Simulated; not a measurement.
# The 1T-NiCl2 monolayer between two gates

How does the 1T-NiCl2 monolayer take up charge from its gate?

Program: an electronic-structure code. Level of theory: plane-wave DFT, PBE-D3(BJ), built-in PAW. Results are calculated unless marked as measured.

Report form: the programs' logs are mostly left out.

## (1) Starting point

The cell holds 3 atoms: 2 Cl and 1 Ni. Its edges and angles: a = 3.500 Å, b = 3.500 Å, c = 34.629 Å, α = 90.0°, β = 90.0°, γ = 120.0°. Vacuum lies along c.

## (2) Relaxing the slab

The starting cell is a guess, so the in-plane lattice and the atoms are relaxed first, with the slab cut off from its images along the normal.

Input file input.yaml:

```yaml
crystal:
  lattice:
    - [3.5, 0.0, 0.0]
    - [-1.75, 3.0310889132, 0.0]
    - [0.0, 0.0, 34.6288692311]
  atoms:
    - { symbol: Cl, position: [0.6666666667, 0.3333333333, 0.4735932869] }
    - { symbol: Ni, position: [0.0, 0.0, 0.5], spin: 2.0 }
    - { symbol: Cl, position: [0.3333333333, 0.6666666667, 0.5264067131] }
  periodic: [true, true, false]
magnetization:
  spin_polarized: true
kpoints:
  mp_grid: { grid: [12, 12, 1] }
hamiltonian:
  xc: pbe
  dispersion: d3bj
scf:
  occupations: { method: fermi_dirac, width: 0.05 }
  convergence: { dr2_threshold: 1.0e-09 }
relax:
  f_tol: 0.004
  max_steps: 90
  cell: {}
output:
  write_potential: true
  write_density: true
  volumetric_format: npy
```

Run with:

```console
$ dft run input.yaml --threads 8 --pin off --max-ram 12288MiB --backend cpu --events-out ev --progress --plain --runs-dir out
```

Elapsed: 17 s, on 8 threads of Arm Neoverse V2, shared host; peak memory 1 GiB; 2 min of CPU time.

Relaxation path:

| step | energy less that of the first step (eV) | largest force component (eV/Å) | volume (Å³) |
| --- | --- | --- | --- |
| 1 | 0.0000 | 4.3947 | 367.37 |
| 2 | -1.1895 | 1.8496 | 366.61 |
| 3 | -1.5108 | 0.3523 | 357.22 |
| 4 | -1.5244 | 0.0598 | 355.98 |
| 5 | -1.5250 | 0.0060 | 356.71 |
| 6 | -1.5251 | 0.0033 | 357.42 |
| 7* | -1.5248 | 0.0033 | 357.42 |

Relaxation steps marked * repeat the geometry before them on a plane-wave basis chosen anew for their cell, so energy and pressure can jump there.

The run keeps the 12 symmetry operations that it works with, so distortions that break them were not tested.

```csv
cell as run,before,after,change
a (Å),3.500,3.452,-1.4 %
b (Å),3.500,3.452,-1.4 %
```

The atoms that moved most (Å, along periodic axes as changes of fractional coordinates times the final cell, across vacuum about the mean position):

| atom | dx | dy | dz | length |
| --- | --- | --- | --- | --- |
| Cl1 | 0.000 | 0.000 | -0.402 | 0.402 |
| Cl3 | 0.000 | 0.000 | 0.402 | 0.402 |

Final coordinates:

```xyz
3
Lattice="3.4523 0.0000 0.0000 -1.7261 2.9898 0.0000 0.0000 0.0000 34.6289" Properties=species:S:1:pos:R:3
Cl    1.7261    0.9966   15.9978
Ni    0.0000    0.0000   17.3144
Cl    0.0000    1.9932   18.6311
```

Numbers from this step:

| Property | Result |
| --- | --- |
| total moment | 2.000 μB |
| site moments | 0.2106, 1.474, 0.2106 μB |

Site moment by atom:

```csv
atom,site moment (μB)
Cl1,0.21
Ni2,1.47
Cl3,0.21
```

The lattice constant a goes from 3.500 to 3.452 Å.

## (3) Gated layer, added electrons 0

The slab is cut off from its images along the normal. A charged sheet stands for each gate, the layer takes the opposite charge, and a barrier ahead of the sheet keeps electrons from leaking to it. The uncharged case sets the zero; a dense mesh is needed because few carriers fill a small part of the zone.

The cell differs from the one that the last finished run ended in (c 34.629 → 34.433 Å).

Input file input.yaml:

```yaml
crystal:
  lattice:
    - [3.4522872836, 0.0, 0.0]
    - [-1.7261436418, 2.9897684888, 0.0]
    - [0.0, 0.0, 34.4332998469]
  atoms:
    - { symbol: Cl, position: [0.6666666667, 0.3333333333, 0.4617623077], spin: 0.21 }
    - { symbol: Ni, position: [0.0, 0.0, 0.5], spin: 1.47 }
    - { symbol: Cl, position: [0.3333333333, 0.6666666667, 0.5382376923], spin: 0.21 }
  periodic: [true, true, false]
  symmetry: { detect: true }
magnetization:
  spin_polarized: true
kpoints:
  mp_grid: { grid: [48, 48, 1] }
  band_path:
    path: [[0, 0, 0], [0.5, 0, 0], [0.33333333, 0.33333333, 0], [0, 0, 0]]
    npoints: 16
hamiltonian:
  xc: pbe
  dispersion: d3bj
scf:
  occupations: { method: fermi_dirac, width: 0.02585 }
  convergence: { dr2_threshold: 1.0e-10 }
output:
  forces: true
  eigenvalues: true
  dos: { projected: true, e_range: [-3, 3], de: 0.01 }
  write_potential: true
  write_density: true
  volumetric_format: npy
  elf: true
external_charges:
  - { charge: 0, barrier: 10, axis: 3, height: 23.033, sigma: 0.25 }
  - { charge: 0, barrier: 10, axis: 3, height: 11.4, sigma: 0.25 }
```

Wall time 60 s (8 threads); peak memory 2.7 GiB.

Numbers from this step:

- gap on the k-mesh: 1.173 eV
- gap along the path: 1.173 eV
- gap, the smaller of path and mesh: 1.173 eV
- potential beyond the upper barrier and gate, less the barrier, from the Fermi level: 5.983 eV

Running mean over a fixed 2.7 Å (it still follows the layers) of the planar mean; beyond a gate it holds the 10 eV model barrier. The electron's electrostatic potential energy less the Fermi level by z:

```
z (Å)  electron's electrostatic potential energy less the Fermi level (eV)
    4                                                                 16.0
    5                                                                 16.0
    6                                                                 16.0
    7                                                                 16.0
    8                                                                 16.0
    9                                                                 16.0
   10                                                                 15.7
   11                                                                 12.5
   12                                                                 8.78
   13                                                                 6.05
   14                                                                 5.18
   15                                                                 1.04
   16                                                                -3.76
   17                                                                -6.61
   18                                                                -5.63
   19                                                               -0.761
   20                                                                 3.59
   21                                                                 5.87
   22                                                                 7.23
   23                                                                 10.9
   24                                                                 14.5
   25                                                                 16.0
   26                                                                 16.0
   27                                                                 16.0
   28                                                                 16.0
   29                                                                 16.0
   30                                                                 16.0
   31                                                                 16.0
```

The density of states has structure finer than the step of the table below, so its rows give means over 0.2 eV, whole bins alone (the curve runs from -3 to 2.59 eV). Peaks (eV: height): total -1.84: 9.99, -1.35: 11.6, -1.12: 15.9, -1.08: 14.1, -1.00: 14.6, -0.92: 12.8, 0.94: 11.4; up -2.49: 3.80, -2.25: 4.96, -2.17: 7.98, -1.84: 9.99, -1.77: 6.39, -1.18: 5.82, -0.95: 5.21; down -1.35: 11.6, -1.30: 7.91, -1.12: 13.0, -1.08: 11.6, -1.00: 11.0, -0.92: 8.57, 0.94: 11.4.

Density of states against energy, zero at the Fermi level of the run, which the smearing sets inside the gap; means over each step; values in states/eV a cell:

```csv
energy (eV),total,up,down
-2.8,2.07,0.736,1.33
-2.6,2.26,1.17,1.09
-2.4,2.92,1.68,1.24
-2.2,5.31,4.41,0.898
-2.0,3.62,3.46,0.161
-1.8,5.24,5.24,0
-1.6,0.116,0.116,0
-1.4,4.32,0,4.32
-1.2,6.93,2.90,4.03
-1.0,10.8,3.69,7.15
-0.8,3.08,2.94,0.142
-0.6,0.424,0.424,0
-0.4,0,0,0
-0.2,0,0,0
0.0,0,0,0
0.2,0,0,0
0.4,0,0,0
0.6,2.16,0,2.16
0.8,3.92,0,3.92
1.0,3.91,0,3.91
1.2,0,0,0
```

Projected DOS per atom over height of the atomic layer and energy from the Fermi level. Layers: Cl Ni Cl from below.

Ten even steps from '0' (0.00 states/eV) to '9' (7.23 states/eV), each cell a mean:
```
000
000
000
000
000
000
040
030
000
000
000
000
000
131
191
050
000
050
050
121
101
101
```
Columns: height of the atomic layer (Å) from 15.9 to 18.5; rows upwards: energy from the Fermi level (eV) from -2.98 to 2.57.

Projected DOS per atom, spin up over height of the atomic layer and energy from the Fermi level. Layers: Cl Ni Cl from below.

Ten even steps from '_' (0.00 states/eV) to '@' (4.01 states/eV), each cell a mean:
```
______
______
______
______
______
______
______
______
______
______
______
______
______
::--::
::==::
______
__..__
..@@..
__@@__
__==__
..__..
______
```
Columns: height of the atomic layer (Å) from 15.9 to 18.5; rows upwards: energy from the Fermi level (eV) from -2.98 to 2.57.

Projected DOS per atom, spin down over height of the atomic layer and energy from the Fermi level. Layers: Cl Ni Cl from below.

Ten even steps from '0' (0.00 states/eV) to '9' (5.59 states/eV), each cell a mean:
```
000
000
000
000
000
000
151
040
000
000
000
000
000
020
090
060
000
000
000
101
000
101
```
Columns: height of the atomic layer (Å) from 15.9 to 18.5; rows upwards: energy from the Fermi level (eV) from -2.98 to 2.57.

Deep bands are left out, so band numbers here count from the lowest band kept and differ from the log's. Electronic bands along the path, in eV, zero at the Fermi level of the run, which the smearing sets inside the gap; # counts the bands kept:

```csv
point,up #8,up #9,up #10,up #11,down #8,down #9,down #10,down #11
Γ,-2.19,-1.92,-0.57,-0.57,-1.43,-1.12,1.03,1.03
halfway,-1.86,-1.73,-1.25,-0.78,-1.09,-0.91,0.62,0.94
M,-2.16,-1.95,-0.85,-0.72,-1.16,-1.08,0.97,0.99
halfway,-2.06,-1.88,-1.04,-0.93,-1.11,-1.06,0.77,0.94
K,-1.87,-1.87,-1.14,-1.14,-1.03,-1.03,0.78,0.78
halfway,-1.81,-1.77,-1.10,-1.10,-1.03,-0.96,0.71,0.77
Γ,-2.19,-1.92,-0.57,-0.57,-1.43,-1.12,1.03,1.03
```

Spin density in the ca plane at fractional y = 0.000, with atoms of Ni within 0.2 Å of it.

Values in e/Å³, 5 rows by 16 columns, each cell a mean:
```
0.0 0.0 0.0 0.0 0.0 0.0 0.0 0.0 0.7 0.4 0.0 0.0 0.0 0.0 0.0 0.0
0.0 0.0 0.0 0.0 0.0 0.0 0.0 0.0 0.0 0.0 0.0 0.0 0.0 0.0 0.0 0.0
0.0 0.0 0.0 0.0 0.0 0.0 0.0 0.0 0.0 0.0 0.0 0.0 0.0 0.0 0.0 0.0
0.0 0.0 0.0 0.0 0.0 0.0 0.0 0.0 0.0 0.0 0.0 0.0 0.0 0.0 0.0 0.0
0.0 0.0 0.0 0.0 0.0 0.0 0.0 0.0 1.3 0.6 0.0 0.0 0.0 0.0 0.0 0.0
```
Columns run along c (16.0 Å, from fractional 0.25 to 0.71 of the cell), rows up along a (3.5 Å). Atoms in or near the plane, at fractional coordinates: Ni at (0.50, 0.00).

Valence density in the ca plane at fractional y = 0.000, with atoms of Ni within 0.2 Å of it. It is the smooth field of the valence electrons, not physical close to the nuclei.

Values in e/Å³, 5 rows by 16 columns, each cell a mean:
```
 0  0  0  0  0  0  0  0  8  4  0  0  0  0  0  0
 0  0  0  0  0  0  0  0  0  0  0  0  0  0  0  0
 0  0  0  0  0  0  0  0  0  0  0  0  0  0  0  0
 0  0  0  0  0  0  0  0  1  0  0  0  0  0  0  0
 0  0  0  0  0  0  0  0 14  7  0  0  0  0  0  0
```
Columns run along c (16.0 Å, from fractional 0.25 to 0.71 of the cell), rows up along a (3.5 Å). Atoms in or near the plane, at fractional coordinates: Ni at (0.50, 0.00).

Electrostatic potential energy in the ca plane at fractional y = 0.000, with atoms of Ni within 0.2 Å of it. With pseudopotentials it is smooth inside the atoms' cores, unlike the true potential.

Ten even steps from '0' (-32 eV) to '9' (10 eV), each cell a mean:
```
99999999877777777777651000267777777777779999
99999999877777777777664101467777777777779999
99999999877777777777666555666777777777779999
99999999877777777776666666666677777777779999
99999999877777777776556666655677777777779999
99999999877777777776666666666677777777779999
99999999877777777777665324566777777777779999
99999999877777777777662000367777777777779999
99999999877777777777651000156777777777779999
```
Columns run along c (16.0 Å, from fractional 0.25 to 0.71 of the cell; values clipped at the 3rd and 97th percentile), rows up along a (3.5 Å). Atoms in or near the plane, at fractional coordinates: Ni at (0.50, 0.00).

The gap, the smaller of path and mesh, is 1.173 eV.

## (4) Gated layer, added electrons 0.5×10¹³ per cm²

input.yaml, the sections that differ from step 3:

```yaml
total_charge: -0.00516
kpoints:
  mp_grid: { grid: [48, 48, 1] }
output:
  forces: true
  eigenvalues: true
  write_potential: true
  write_density: true
  volumetric_format: npy
external_charges:
  - { charge: 0, barrier: 10, axis: 3, height: 23.033, sigma: 0.25 }
  - { charge: 0.00258, axis: 3, height: 24.533, sigma: 0.5 }
  - { charge: 0, barrier: 10, axis: 3, height: 11.4, sigma: 0.25 }
  - { charge: 0.00258, axis: 3, height: 9.9, sigma: 0.5 }
# crystal, magnetization, hamiltonian, scf: as in step 3
```

Wall time 55 s (8 threads); peak memory 2.7 GiB.

Numbers from this step:

- energy at zero smearing: -8001.1986 eV
- total moment: 1.995 μB
- site moments: 0.2094, 1.472, 0.2094 μB
- potential beyond the upper barrier and gate, less the barrier, from the Fermi level: 5.209 eV

Against the uncharged case this takes +0.77 V.

## (5) Gated layer, added electrons -0.5×10¹³ per cm²

Changes to input.yaml since step 4:

```diff
@@ -13,3 +13,3 @@
   spin_polarized: true
-total_charge: -0.00516
+total_charge: 0.00516
 kpoints:
@@ -30,4 +30,4 @@
   - { charge: 0, barrier: 10, axis: 3, height: 23.033, sigma: 0.25 }
-  - { charge: 0.00258, axis: 3, height: 24.533, sigma: 0.5 }
+  - { charge: -0.00258, axis: 3, height: 24.533, sigma: 0.5 }
   - { charge: 0, barrier: 10, axis: 3, height: 11.4, sigma: 0.25 }
-  - { charge: 0.00258, axis: 3, height: 9.9, sigma: 0.5 }
+  - { charge: -0.00258, axis: 3, height: 9.9, sigma: 0.5 }
```

Wall time 56 s (8 threads); peak memory 2.7 GiB.

Against the uncharged case this takes -0.77 V.

## (6) Gated layer, added electrons 2×10¹³ per cm²

Changes to input.yaml since step 5:

```diff
@@ -13,3 +13,3 @@
   spin_polarized: true
-total_charge: 0.00516
+total_charge: -0.020644
 kpoints:
@@ -30,4 +30,4 @@
   - { charge: 0, barrier: 10, axis: 3, height: 23.033, sigma: 0.25 }
-  - { charge: -0.00258, axis: 3, height: 24.533, sigma: 0.5 }
+  - { charge: 0.010322, axis: 3, height: 24.533, sigma: 0.5 }
   - { charge: 0, barrier: 10, axis: 3, height: 11.4, sigma: 0.25 }
-  - { charge: -0.00258, axis: 3, height: 9.9, sigma: 0.5 }
+  - { charge: 0.010322, axis: 3, height: 9.9, sigma: 0.5 }
```

The job ended after 55 s (8 threads; peak memory 2.7 GiB; 7.1 min of CPU time).

Against the uncharged case this takes +1.52 V.

## (7) Gated layer, added electrons -2×10¹³ per cm²

Changes to input.yaml since step 6:

```diff
@@ -13,3 +13,3 @@
   spin_polarized: true
-total_charge: -0.020644
+total_charge: 0.020644
 kpoints:
@@ -30,4 +30,4 @@
   - { charge: 0, barrier: 10, axis: 3, height: 23.033, sigma: 0.25 }
-  - { charge: 0.010322, axis: 3, height: 24.533, sigma: 0.5 }
+  - { charge: -0.010322, axis: 3, height: 24.533, sigma: 0.5 }
   - { charge: 0, barrier: 10, axis: 3, height: 11.4, sigma: 0.25 }
-  - { charge: 0.010322, axis: 3, height: 9.9, sigma: 0.5 }
+  - { charge: -0.010322, axis: 3, height: 9.9, sigma: 0.5 }
```

The job ended after 54 s (8 threads; peak memory 2.7 GiB).

Against the uncharged case this takes -1.52 V.

## (8) Gated layer, added electrons 6×10¹³ per cm²

input.yaml, the sections that differ from step 7:

```yaml
total_charge: -0.06193
kpoints:
  mp_grid: { grid: [48, 48, 1] }
  band_path:
    path: [[0, 0, 0], [0.5, 0, 0], [0.33333333, 0.33333333, 0], [0, 0, 0]]
    npoints: 16
output:
  forces: true
  eigenvalues: true
  dos: { projected: true, e_range: [-3, 3], de: 0.01 }
  write_potential: true
  write_density: true
  volumetric_format: npy
  elf: true
external_charges:
  - { charge: 0, barrier: 10, axis: 3, height: 23.033, sigma: 0.25 }
  - { charge: 0.030965, axis: 3, height: 24.533, sigma: 0.5 }
  - { charge: 0, barrier: 10, axis: 3, height: 11.4, sigma: 0.25 }
  - { charge: 0.030965, axis: 3, height: 9.9, sigma: 0.5 }
# crystal, magnetization, hamiltonian, scf: as in step 7
```

Wall time 55 s (8 threads); peak memory 2.7 GiB.

Running mean over a fixed 2.7 Å (it still follows the layers) of the planar mean; beyond a gate it holds the 10 eV model barrier. Table of electron's electrostatic potential energy less the Fermi level by z:

```
z (Å)  electron's electrostatic potential energy less the Fermi level (eV)
    4                                                                 12.6
    5                                                                 12.6
    6                                                                 12.6
    7                                                                 12.6
    8                                                                 12.6
    9                                                                 12.6
   10                                                                 12.5
   11                                                                 9.64
   12                                                                 6.49
   13                                                                 4.29
   14                                                                 3.92
   15                                                                0.154
   16                                                                -4.45
   17                                                                -7.25
   18                                                                -6.29
   19                                                                -1.54
   20                                                                 2.51
   21                                                                 4.34
   22                                                                 5.18
   23                                                                 8.27
   24                                                                 11.5
   25                                                                 12.7
   26                                                                 12.6
   27                                                                 12.6
   28                                                                 12.6
   29                                                                 12.6
   30                                                                 12.6
   31                                                                 12.6
```

Against the uncharged case this takes +3.43 V.

(Part 1 of 2 ends here.)

[Logs are printed without paths, hosts, clocks, repeated set-up lines and the standing remarks that a program may print on its own settings, such as how far it seeks lower states.]

[Hosts, paths, dates, database ids (printed as entryN), source tags and the programs' standing remarks are cut or masked in the printed files.]

[Maps of the electrostatic potential energy from the program leave out the sawtooth potential of an applied field or a dipole correction, so their vacuum need not be flat; planar profiles and work functions include it.]

[The density of states shown here was stored with 400 of the rows of the run's finer table, so its peaks can read low, often by over a quarter, or be missed, and its means over a window can be off by a tenth or more.]
